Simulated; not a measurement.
Computed results, one entry a study.

```
! title: HfScB2: relaxing a made-up structure
! method: DFT, PBE, plane-wave PAW, files of the set soft_1, scalar-relativistic, no spin, cell and ions relaxed at zero pressure; PAW set soft_1
! program: unnamed code
! settings: cutoff 420 eV, 10×10×10 k-mesh, Fermi-Dirac occupations, smearing width 0.05 eV, PAW set soft 1
! cost: 1 run, 18 s in all on 4 threads of Arm Neoverse V2, shared host (the runs of this entry)
! notes: Spin-orbit coupling is left out, which can matter for elements this heavy.
! space group, relaxed: R-3m
! conventional cell: a = 3.492, b = 3.492, c = 16.580 Å; α = 90.0°, β = 90.0°, γ = 120.0°
! volume per atom: 14.59 Å³ (guess 11.37)
CELL_PARAMETERS angstrom
1.74624 1.00819 5.52658
-1.74624 1.00819 5.52658
0.00000 -2.01638 5.52658
ATOMIC_POSITIONS crystal
Hf 0.00000 0.00000 0.00000
Sc 0.50000 0.50000 0.50000
B 0.74299 0.74299 0.74299
B 0.25701 0.25701 0.25701
```

[Logs are printed without paths, hosts, clocks, repeated set-up lines and the standing remarks that a program may print on its own settings, such as how far it seeks lower states.]

[Hosts, paths, dates, database ids (printed as entryN), source tags and the programs' standing remarks are cut or masked in the printed files.]
